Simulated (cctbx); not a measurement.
# What resolution and counting buy: K3CrCl6

Space group P-1 (no. 2), a = 7.7700 Å, b = 7.7850 Å, c = 7.9770 Å, α = 101.66°, β = 102.98°, γ = 103.81°.

| atom | mult. | x | y | z | Ueq (Å²) |
| --- | --- | --- | --- | --- | --- |
| Cr1 | 1 | 0 | 0 | 0 | 0.0185 |
| K1 | 1 | 1/2 | 0 | 0 | 0.0143 |
| K2 | 1 | 0 | 1/2 | 0 | 0.0185 |
| K3 | 1 | 0 | 0 | 1/2 | 0.0180 |
| Cl1 | 2 | 0.2236 | 0.2148 | 0.9318 | 0.0198 |
| Cl2 | 2 | 0.9396 | 0.2119 | 0.2027 | 0.0201 |
| Cl3 | 2 | 0.2200 | 0.9567 | 0.2115 | 0.0172 |

This is a model crystal, built by substitution and not relaxed, with assumed displacement parameters.

Five simulated data sets (cctbx; Mo Kα, λ = 0.71073 Å; 3 % proportional error) differ in resolution or exposure (noise floor 2 counts in the first three, 8 in the last two). Each is refined with the right model, isotropic at 1.1 Å and anisotropic otherwise. How do the figures of merit and the uncertainties move?

```csv
d min (Å),top counts,"⟨I/σ⟩ (unmerged, absences included)",unique,param. (scale apart),Rint,R1,GooF,largest s.u. xyz (fractional),s.u. U of Cl1 (Å²),largest error (Å)
1.1,40000,19.6,662,16,0.020,0.0140,0.94,0.00007,0.0002,0.0014
0.84,40000,18.1,1500,51,0.021,0.0148,0.95,0.00004,0.0002,0.0007
0.6,40000,13.8,4091,51,0.024,0.0190,0.95,0.00003,0.0001,0.0005
0.75,300,0.9,2108,51,0.379,0.1535,0.95,0.00110,0.0037,0.0099
0.75,3000,4.9,2108,51,0.073,0.0498,0.95,0.00018,0.0006,0.0018
```

The number of reflections grows roughly as 1/d³: 662, 1500 and 4091 here. R1 follows the noise rather than the truth: at 300 counts it is 0.1535, at 3000 counts 0.0498, while GooF is 0.95 and 0.95: the weights 1/σ² carry the noise. The s.u. of U (U11 where anisotropic) for Cl1 goes 0.0002, 0.0002, 0.0001 Å² with resolution and 0.0037, 0.0006 Å² with exposure.

Hardware for the 0.6 Å refinement: 0.38 s on 1 thread of Arm Neoverse V2 (shared host), peak memory 0.09 GiB.

[Logs are printed without paths, hosts, clocks, repeated set-up lines and the standing remarks that a program may print on its own settings, such as how far it seeks lower states.]
